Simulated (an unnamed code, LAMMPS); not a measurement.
# Glassy 75SiO2-25K2O (mol %) (60 atoms) in motion, part 2 of 3

Wanted: a short trajectory of glassy 75SiO2-25K2O (mol %) (60 atoms) with its pair distributions.

unnamed code; Kohn-Sham DFT, revPBE, PAW (set soft_2), plane waves.

The cell: 15 Si, 10 K and 35 O. The quench rate of 50 K/ps far exceeds what a furnace or splat quench reaches. The starting topology of bonds comes from the classical model. Only the Γ point is sampled, in a cell whose shortest periodic width is 10 Å.

So far. Step 3 (Single point at the start): The r.m.s. force component of 1.5 eV/Å sets the starting point.

### 4. Dynamics at 300 K

A Nosé–Hoover thermostat steers the temperature while disturbing the dynamics little. The time step is 1.0 fs.

Contents of input.yaml:

```yaml
crystal:
  lattice:
    - [9.95027, 0.0, 0.0]
    - [0.0, 9.95027, 0.0]
    - [0.0, 0.0, 9.95027]
  atoms:
    [... the 60 atom lines of step 3 ...]
kpoints:
  mp_grid: { grid: [1, 1, 1] }
hamiltonian:
  xc: revpbe
scf:
  occupations: { method: gaussian, width: 0.05 }
output:
  forces: true
md:
  timestep: 1.0
  n_steps: 590
  ensemble: nvt_nose_hoover
  temperature: 300
  initial_velocities: maxwell_boltzmann
  seed: 922
```

On the command line:

```bash
$ dft run input.yaml --threads 4 --pin off --max-ram 8192MiB --backend cpu --events-out ev --progress --plain --runs-dir out
```

Numbers of over 12 decimals in the logs are rounded to 6 here.

What it wrote:

```text
Warning: md: disabling space-group detection — thermal motion breaks the input geometry's symmetry, so no spatial operation reduces the k-mesh or symmetrises the density; time reversal is kept, so that k and −k are solved as one point where they differ and the mesh holds both, and exact exchange and, on two spinor components, a DFT+U term hold to it where the run has them: [...]
[...]
Crystal: 60 atoms, lattice volume = 985.155 Å³
Basis set: ecut = 420 eV, 19309 PW (Γ), exchange–correlation on 144×144×144 points (8 copies of the dense FFT grid, shifted against one another)
Bands: 240, of which v1, the nominal top of the filled ones, is band 180 counted from 1 (179 counted from 0)
Symmetry: 1 space group operations
k-points: 1
[...]
SCF iter   1: F=—  HF=-44940.825171 eV  |F-HF|=—  |Δ(HF+E_count)|=         —  Δρ=3.63e-3  dr2=1.66e-1  ethr=1.77e-3  ⟨swp⟩=6.0  Hψ=1132  notcnv=0  defer=50
[...]
SCF iter  10: F=-44940.803839 eV  HF=-44940.803839 eV  |F-HF|=1.08e-8  |Δ(HF+E_count)|=   2.62e-8  Δρ=8.89e-7  dr2=8.47e-9  ethr=1.67e-11  ⟨swp⟩=4.0  Hψ=741  notcnv=0
SCF 1 converged in 10 iterations: F = -44940.803839 eV  dr2 = 8.47e-9
[...]
md step     0: t =     0.00 fs  T =   300.0 K  F+E_penalty+E_count = -44940.80383925 eV  E_kin = 2.287902 eV  conserved = -44938.51593727 eV  (10 SCF iters)
[... from here on, the SCF cycles and remarks between the steps are left out ...]
md step     1: t =     1.00 fs  T =   304.8 K  F+E_penalty+E_count = -44940.84109558 eV  E_kin = 2.324812 eV  conserved = -44938.51628224 eV  (8 SCF iters)
md step     2: t =     2.00 fs  T =   326.6 K  F+E_penalty+E_count = -44941.00839689 eV  E_kin = 2.490682 eV  conserved = -44938.51770122 eV  (8 SCF iters)
md step     3: t =     3.00 fs  T =   362.3 K  F+E_penalty+E_count = -44941.28297911 eV  E_kin = 2.762937 eV  conserved = -44938.51996474 eV  (8 SCF iters)
md step     4: t =     4.00 fs  T =   407.2 K  F+E_penalty+E_count = -44941.62860290 eV  E_kin = 3.105635 eV  conserved = -44938.52269405 eV  (8 SCF iters)
md step     5: t =     5.00 fs  T =   455.7 K  F+E_penalty+E_count = -44942.00153269 eV  E_kin = 3.475362 eV  conserved = -44938.52543806 eV  (4 SCF iters)
md step     6: t =     6.00 fs  T =   502.0 K  F+E_penalty+E_count = -44942.35760406 eV  E_kin = 3.828219 eV  conserved = -44938.52776504 eV  (4 SCF iters)
md step     7: t =     7.00 fs  T =   541.1 K  F+E_penalty+E_count = -44942.65901496 eV  E_kin = 4.126551 eV  conserved = -44938.52934270 eV  (4 SCF iters)
md step     8: t =     8.00 fs  T =   569.6 K  F+E_penalty+E_count = -44942.87965308 eV  E_kin = 4.344271 eV  conserved = -44938.52998527 eV  (4 SCF iters)
md step     9: t =     9.00 fs  T =   586.1 K  F+E_penalty+E_count = -44943.00809733 eV  E_kin = 4.469862 eV  conserved = -44938.52968167 eV  (3 SCF iters)
md step    10: t =    10.00 fs  T =   590.9 K  F+E_penalty+E_count = -44943.04784637 eV  E_kin = 4.506632 eV  conserved = -44938.52859425 eV  (9 SCF iters)
md step    11: t =    11.00 fs  T =   586.2 K  F+E_penalty+E_count = -44943.01484324 eV  E_kin = 4.470272 eV  conserved = -44938.52701489 eV  (4 SCF iters)
md step    12: t =    12.00 fs  T =   574.9 K  F+E_penalty+E_count = -44942.93296877 eV  E_kin = 4.384406 eV  conserved = -44938.52529032 eV  (3 SCF iters)
md step    13: t =    13.00 fs  T =   560.6 K  F+E_penalty+E_count = -44942.82867951 eV  E_kin = 4.275289 eV  conserved = -44938.52373055 eV  (5 SCF iters)
md step    14: t =    14.00 fs  T =   546.4 K  F+E_penalty+E_count = -44942.72615945 eV  E_kin = 4.166996 eV  conserved = -44938.52253689 eV  (4 SCF iters)
md step    15: t =    15.00 fs  T =   534.7 K  F+E_penalty+E_count = -44942.64403503 eV  E_kin = 4.078130 eV  conserved = -44938.52178843 eV  (4 SCF iters)
md step    16: t =    16.00 fs  T =   527.2 K  F+E_penalty+E_count = -44942.59399390 eV  E_kin = 4.020407 eV  conserved = -44938.52147022 eV  (4 SCF iters)
md step    17: t =    17.00 fs  T =   524.3 K  F+E_penalty+E_count = -44942.58090394 eV  E_kin = 3.998729 eV  conserved = -44938.52152050 eV  (3 SCF iters)
md step    18: t =    18.00 fs  T =   526.1 K  F+E_penalty+E_count = -44942.60365793 eV  E_kin = 4.011989 eV  conserved = -44938.52187740 eV  (4 SCF iters)
md step    19: t =    19.00 fs  T =   531.6 K  F+E_penalty+E_count = -44942.65610411 eV  E_kin = 4.054001 eV  conserved = -44938.52249648 eV  (3 SCF iters)
md step    20: t =    20.00 fs  T =   539.5 K  F+E_penalty+E_count = -44942.72785844 eV  E_kin = 4.114340 eV  conserved = -44938.52333481 eV  (8 SCF iters)
md step    21: t =    21.00 fs  T =   548.0 K  F+E_penalty+E_count = -44942.80516533 eV  E_kin = 4.179251 eV  conserved = -44938.52432617 eV  (4 SCF iters)
md step    22: t =    22.00 fs  T =   555.0 K  F+E_penalty+E_count = -44942.87209318 eV  E_kin = 4.232871 eV  conserved = -44938.52537121 eV  (5 SCF iters)
md step    23: t =    23.00 fs  T =   558.5 K  F+E_penalty+E_count = -44942.91223489 eV  E_kin = 4.258951 eV  conserved = -44938.52633652 eV  (4 SCF iters)
[...]
md step   583: t =   583.00 fs  T =   264.3 K  F+E_penalty+E_count = -44945.26912773 eV  E_kin = 2.015565 eV  conserved = -44938.53041366 eV  (4 SCF iters)
md step   584: t =   584.00 fs  T =   270.5 K  F+E_penalty+E_count = -44945.31267758 eV  E_kin = 2.063200 eV  conserved = -44938.53098561 eV  (4 SCF iters)
md step   585: t =   585.00 fs  T =   277.8 K  F+E_penalty+E_count = -44945.36359751 eV  E_kin = 2.118226 eV  conserved = -44938.53168943 eV  (3 SCF iters)
md step   586: t =   586.00 fs  T =   284.5 K  F+E_penalty+E_count = -44945.41060960 eV  E_kin = 2.169580 eV  conserved = -44938.53230389 eV  (4 SCF iters)
md step   587: t =   587.00 fs  T =   289.4 K  F+E_penalty+E_count = -44945.44364001 eV  E_kin = 2.207325 eV  conserved = -44938.53266343 eV  (3 SCF iters)
md step   588: t =   588.00 fs  T =   291.8 K  F+E_penalty+E_count = -44945.45640423 eV  E_kin = 2.225195 eV  conserved = -44938.53270461 eV  (3 SCF iters)
md step   589: t =   589.00 fs  T =   291.3 K  F+E_penalty+E_count = -44945.44752255 eV  E_kin = 2.221729 eV  conserved = -44938.53245643 eV  (3 SCF iters)
md step   590: t =   590.00 fs  T =   288.5 K  F+E_penalty+E_count = -44945.42018619 eV  E_kin = 2.199986 eV  conserved = -44938.53200621 eV  (8 SCF iters)
SCF converged after 8 iterations
Free energy (F): -44945.420186 eV
[...]
Internal energy: -44945.420186 eV  (E = F + TS)
E sigma→0 (E₀):  -44945.420186 eV
Fermi energy:    5.238771 eV
[...]
--- Forces (eV/Å), atoms counted from 1 ---
  atom   1  Si     0.52091017     1.34211820     0.59308567
  atom   2  Si    -0.45038560     1.19984965     0.14743498
  atom   3  Si     0.12944389     0.39300444    -0.78610586
  atom   4  Si     0.76511075    -1.13671654     1.29994941
  atom   5  Si    -0.18225146     0.62905845     0.34972364
  atom   6  Si     0.56159705     0.69322219     0.25765375
  atom   7  Si    -1.00952136    -0.89084382     0.30406896
  atom   8  Si     1.10852357     1.18644606     0.85372101
  atom   9  Si    -0.55327725     1.88357291    -0.52917150
  atom  10  Si    -2.16216071     0.25621154    -1.19641334
  atom  11  Si    -0.19707290    -0.17738658    -0.44386142
  atom  12  Si     0.26309856    -1.11157453    -1.11268931
  atom  13  Si     0.63037629    -1.41119535    -1.29979959
  atom  14  Si     0.22527211     2.97204635    -0.02951509
[...]
atom  59  O     -0.59583173     0.42197804     0.14428677
  atom  60  O      0.62210548    -1.03853792    -0.49324226
  max |Σ_I F_I| component: 3.53e-5 eV/Å
--- MD trajectory: 590 steps, t = 0.0 → 590.0 fs ---
  final state: T = 288.5 K   F+E_penalty+E_count = -44945.42018619 eV   E_kin = 2.199986 eV
  conserved energy: peak-to-peak 1.821e-2 eV (3.035e-4 eV/atom) over 590.0 fs
```

Elapsed: 52 min, on 4 threads of Arm Neoverse N1, shared host; peak memory 1.2 GiB.

The program notes that it switched symmetry off.

Rows from the run:

| time (fs) | T (K) | potential (meV/atom) | conserved (meV/atom) |
| --- | --- | --- | --- |
| 0.0 | 300 | 0.0 | 0.00 |
| 39.0 | 494 | -30.9 | -0.17 |
| 79.0 | 552 | -52.1 | -0.18 |
| 118.0 | 433 | -47.9 | -0.16 |
| 157.0 | 460 | -61.4 | -0.20 |
| 197.0 | 386 | -62.0 | -0.20 |
| 236.0 | 359 | -66.8 | -0.25 |
| 275.0 | 333 | -70.2 | -0.22 |
| 315.0 | 292 | -71.2 | -0.24 |
| 354.0 | 305 | -77.6 | -0.28 |
| 393.0 | 266 | -76.2 | -0.24 |
| 433.0 | 229 | -73.8 | -0.24 |
| 472.0 | 298 | -83.1 | -0.28 |
| 511.0 | 266 | -78.5 | -0.26 |
| 551.0 | 276 | -78.0 | -0.26 |
| 590.0 | 288 | -76.9 | -0.27 |

Mean square displacement from the first frame to the last: Si 0.066 Å², K 0.72 Å², O 0.14 Å².

The mean square displacement by time lag:

| time lag (fs) | K (Å²) | O (Å²) | Si (Å²) |
| --- | --- | --- | --- |
| 1 | 2.1e-5 | 5.4e-5 | 3.2e-5 |
| 13 | 0.00355 | 0.00763 | 0.00434 |
| 25 | 0.0129 | 0.0195 | 0.00952 |
| 37 | 0.0274 | 0.0310 | 0.0124 |
| 50 | 0.0479 | 0.0425 | 0.0156 |
| 62 | 0.0698 | 0.0495 | 0.0188 |
| 74 | 0.0932 | 0.0577 | 0.0226 |
| 86 | 0.117 | 0.0680 | 0.0260 |
| 99 | 0.141 | 0.0780 | 0.0295 |
| 111 | 0.162 | 0.0860 | 0.0335 |
| 123 | 0.181 | 0.0910 | 0.0353 |
| 135 | 0.197 | 0.0928 | 0.0351 |
| 148 | 0.213 | 0.0947 | 0.0358 |
| 160 | 0.227 | 0.0968 | 0.0364 |
| 172 | 0.240 | 0.0973 | 0.0356 |
| 184 | 0.253 | 0.0965 | 0.0345 |
| 197 | 0.268 | 0.0947 | 0.0343 |
| 209 | 0.283 | 0.0931 | 0.0345 |
| 221 | 0.298 | 0.0927 | 0.0342 |
| 233 | 0.315 | 0.0932 | 0.0338 |
| 246 | 0.333 | 0.0943 | 0.0347 |
| 258 | 0.351 | 0.0950 | 0.0357 |
| 270 | 0.369 | 0.0952 | 0.0362 |
| 282 | 0.388 | 0.0964 | 0.0371 |
| 295 | 0.409 | 0.0974 | 0.0380 |

Over the second half of 590 fs the temperature averages 277 K with swings of 26 K r.m.s. The conserved energy stays within 0.30 meV/atom, peak to peak. From first frame to last K has the largest mean square displacement, 0.72 Å² at the end; the farthest move is 1.63 Å. The count of bonds goes from 110 in the first frame to 111 in the last, by one set of cutoffs: 6 pairs passed out of them and 7 came within. The run spans 0.59 ps, too short for its means to be equilibrium values.

### 5. Local order late in the run

The g(r) is a mean over the second half; what follows it is taken at the last frame.

Bonds before and after, by the cutoffs listed below:

```csv
pair,bonds before,bonds after,mean before (Å),mean after (Å),spread before (Å),spread after (Å)
O-Si,60,60,1.619,1.655,0.047,0.048
O-K,50,51,2.941,2.858,0.270,0.250
```

Density 2.31 g/cm³, 16.42 Å³ an atom.

Mean of 14 frames. g(r), total and by pair (bins of 0.2 Å):

| r (Å) | total | O-O | O-Si | O-K | Si-Si | Si-K | K-K |
| --- | --- | --- | --- | --- | --- | --- | --- |
| 1.50 | 0.78 | 0.00 | 2.68 | 0.00 | 0.00 | 0.00 | 0.00 |
| 1.70 | 4.02 | 0.00 | 13.76 | 0.00 | 0.00 | 0.00 | 0.00 |
| 1.90 | 0.00 | 0.00 | 0.02 | 0.00 | 0.00 | 0.00 | 0.00 |
| 2.10 | 0.00 | 0.00 | 0.00 | 0.00 | 0.00 | 0.00 | 0.00 |
| 2.30 | 0.01 | 0.00 | 0.00 | 0.03 | 0.00 | 0.00 | 0.00 |
| 2.50 | 0.73 | 1.38 | 0.00 | 1.36 | 0.00 | 0.00 | 0.00 |
| 2.70 | 2.45 | 5.77 | 0.00 | 2.47 | 0.00 | 0.00 | 0.00 |
| 2.90 | 0.77 | 1.12 | 0.01 | 1.64 | 1.10 | 0.00 | 0.00 |
| 3.10 | 0.76 | 0.29 | 0.16 | 1.09 | 5.97 | 0.30 | 0.29 |
| 3.30 | 0.83 | 0.53 | 0.73 | 0.75 | 1.86 | 1.58 | 1.48 |
| 3.50 | 1.01 | 0.67 | 1.27 | 0.63 | 0.02 | 2.50 | 3.05 |
| 3.70 | 0.98 | 0.69 | 1.39 | 0.64 | 0.21 | 1.95 | 1.52 |
| 3.90 | 1.00 | 0.68 | 1.66 | 0.66 | 0.16 | 1.24 | 1.46 |
| 4.10 | 1.29 | 0.83 | 2.08 | 0.86 | 0.85 | 1.29 | 2.31 |
| 4.30 | 1.22 | 0.81 | 1.90 | 0.83 | 1.45 | 1.06 | 1.78 |
| 4.50 | 0.92 | 0.96 | 0.77 | 1.01 | 1.44 | 0.53 | 1.50 |
| 4.70 | 1.08 | 1.35 | 0.70 | 1.36 | 1.15 | 0.56 | 1.11 |
| 4.90 | 1.12 | 1.41 | 0.73 | 1.25 | 1.57 | 0.85 | 0.80 |

Bonds by pair of elements; cutoffs follow the first minimum of g(r), held within bounds set by covalent radii, and pairs that aren't listed don't count as bonded:

```
pair A-B  cutoff (Å)  bonds  mean length (Å)  spread (Å)  shortest (Å)  B about A  A about B
    O-Si        2.16     60             1.66       0.048          1.55       1.71          4
     O-K        3.43     51             2.86        0.25          2.46       1.46        5.1
```

How many atoms have how many bonded neighbours:

| element | mean | 1 | 2 | 3 | 4 | 5 | 6 | 7 |
| --- | --- | --- | --- | --- | --- | --- | --- | --- |
| K | 5.1 | 1 | 0 | 0 | 3 | 1 | 2 | 3 |
| O | 3.17 | 0 | 9 | 15 | 7 | 4 | 0 | 0 |
| Si | 4 | 0 | 0 | 0 | 15 | 0 | 0 | 0 |

Bond angles (no mean is given where the spread exceeds 20°):

```
  angle  count  mean (°)  spread (°)
  O-K-O    121         -           -
 O-Si-O     90       109         6.3
 K-O-Si     69         -           -
  K-O-K     42         -           -
Si-O-Si     25       141         9.8
```

Oxygen atoms by the number of network formers (Si, P, Ge, B, Al, As, Ga) bound to them:

| network formers bound to O | O atoms | per cent |
| --- | --- | --- |
| 0 | 0 | 0 |
| 1 | 10 | 28.6 |
| 2 | 25 | 71.4 |

Network units: each former by its oxygen neighbours and how many of them bridge to another former:

```
former  O neighbours  bridging O  atoms
    Si             4           2      1
    Si             4           3      8
    Si             4           4      6
```

Bond length by coordination (bonds to H left out):

```
element  coordination  atoms  mean bond length (Å)
      K             1      1                  2.62
      K             4      3                  2.75
      K             5      1                  2.77
      K             6      2                  2.85
      K             7      3                  2.96
      O             2      9                  1.67
      O             3     15                  2.10
      O             4      7                  2.42
      O             5      4                  2.66
```

Rings of the network by King's shortest-path rule, up to 12 atoms, one path for each pair of neighbours; H, halogens, alkali and alkaline-earth atoms are left out, and the last column divides by all other atoms, bonded or not:

```csv
ring size (atoms),rings,per network atom
8,5,0.1
10,4,0.08
12,3,0.06
```

First main peaks of g(r), for some of the pairs, lie near 2.7 Å (O-O), 1.6 Å (O-Si), 2.7 Å (O-K), 3.1 Å (Si-Si), 3.4 Å (Si-K) and 3.5 Å (K-K). By these cutoffs 30 % of K atoms have 4 and as many 7, 43 % of O atoms have 3 and all Si atoms have 4 bonded neighbours. 71 % of the oxygens bridge two formers (Si) and 29 % are non-bridging. The commonest Si unit has 4 oxygens, 3 of them shared with other formers (8 of 15 atoms). Rings of 8 atoms are the most common (42 % of those counted); sizes run from 8 to 12, where the search stops.

(Continued in part 3 of 3.)

[Logs are printed without paths, hosts, clocks, repeated set-up lines and the standing remarks that a program may print on its own settings, such as how far it seeks lower states.]

[Hosts, paths, dates, database ids (printed as entryN), source tags and the programs' standing remarks are cut or masked in the printed files.]
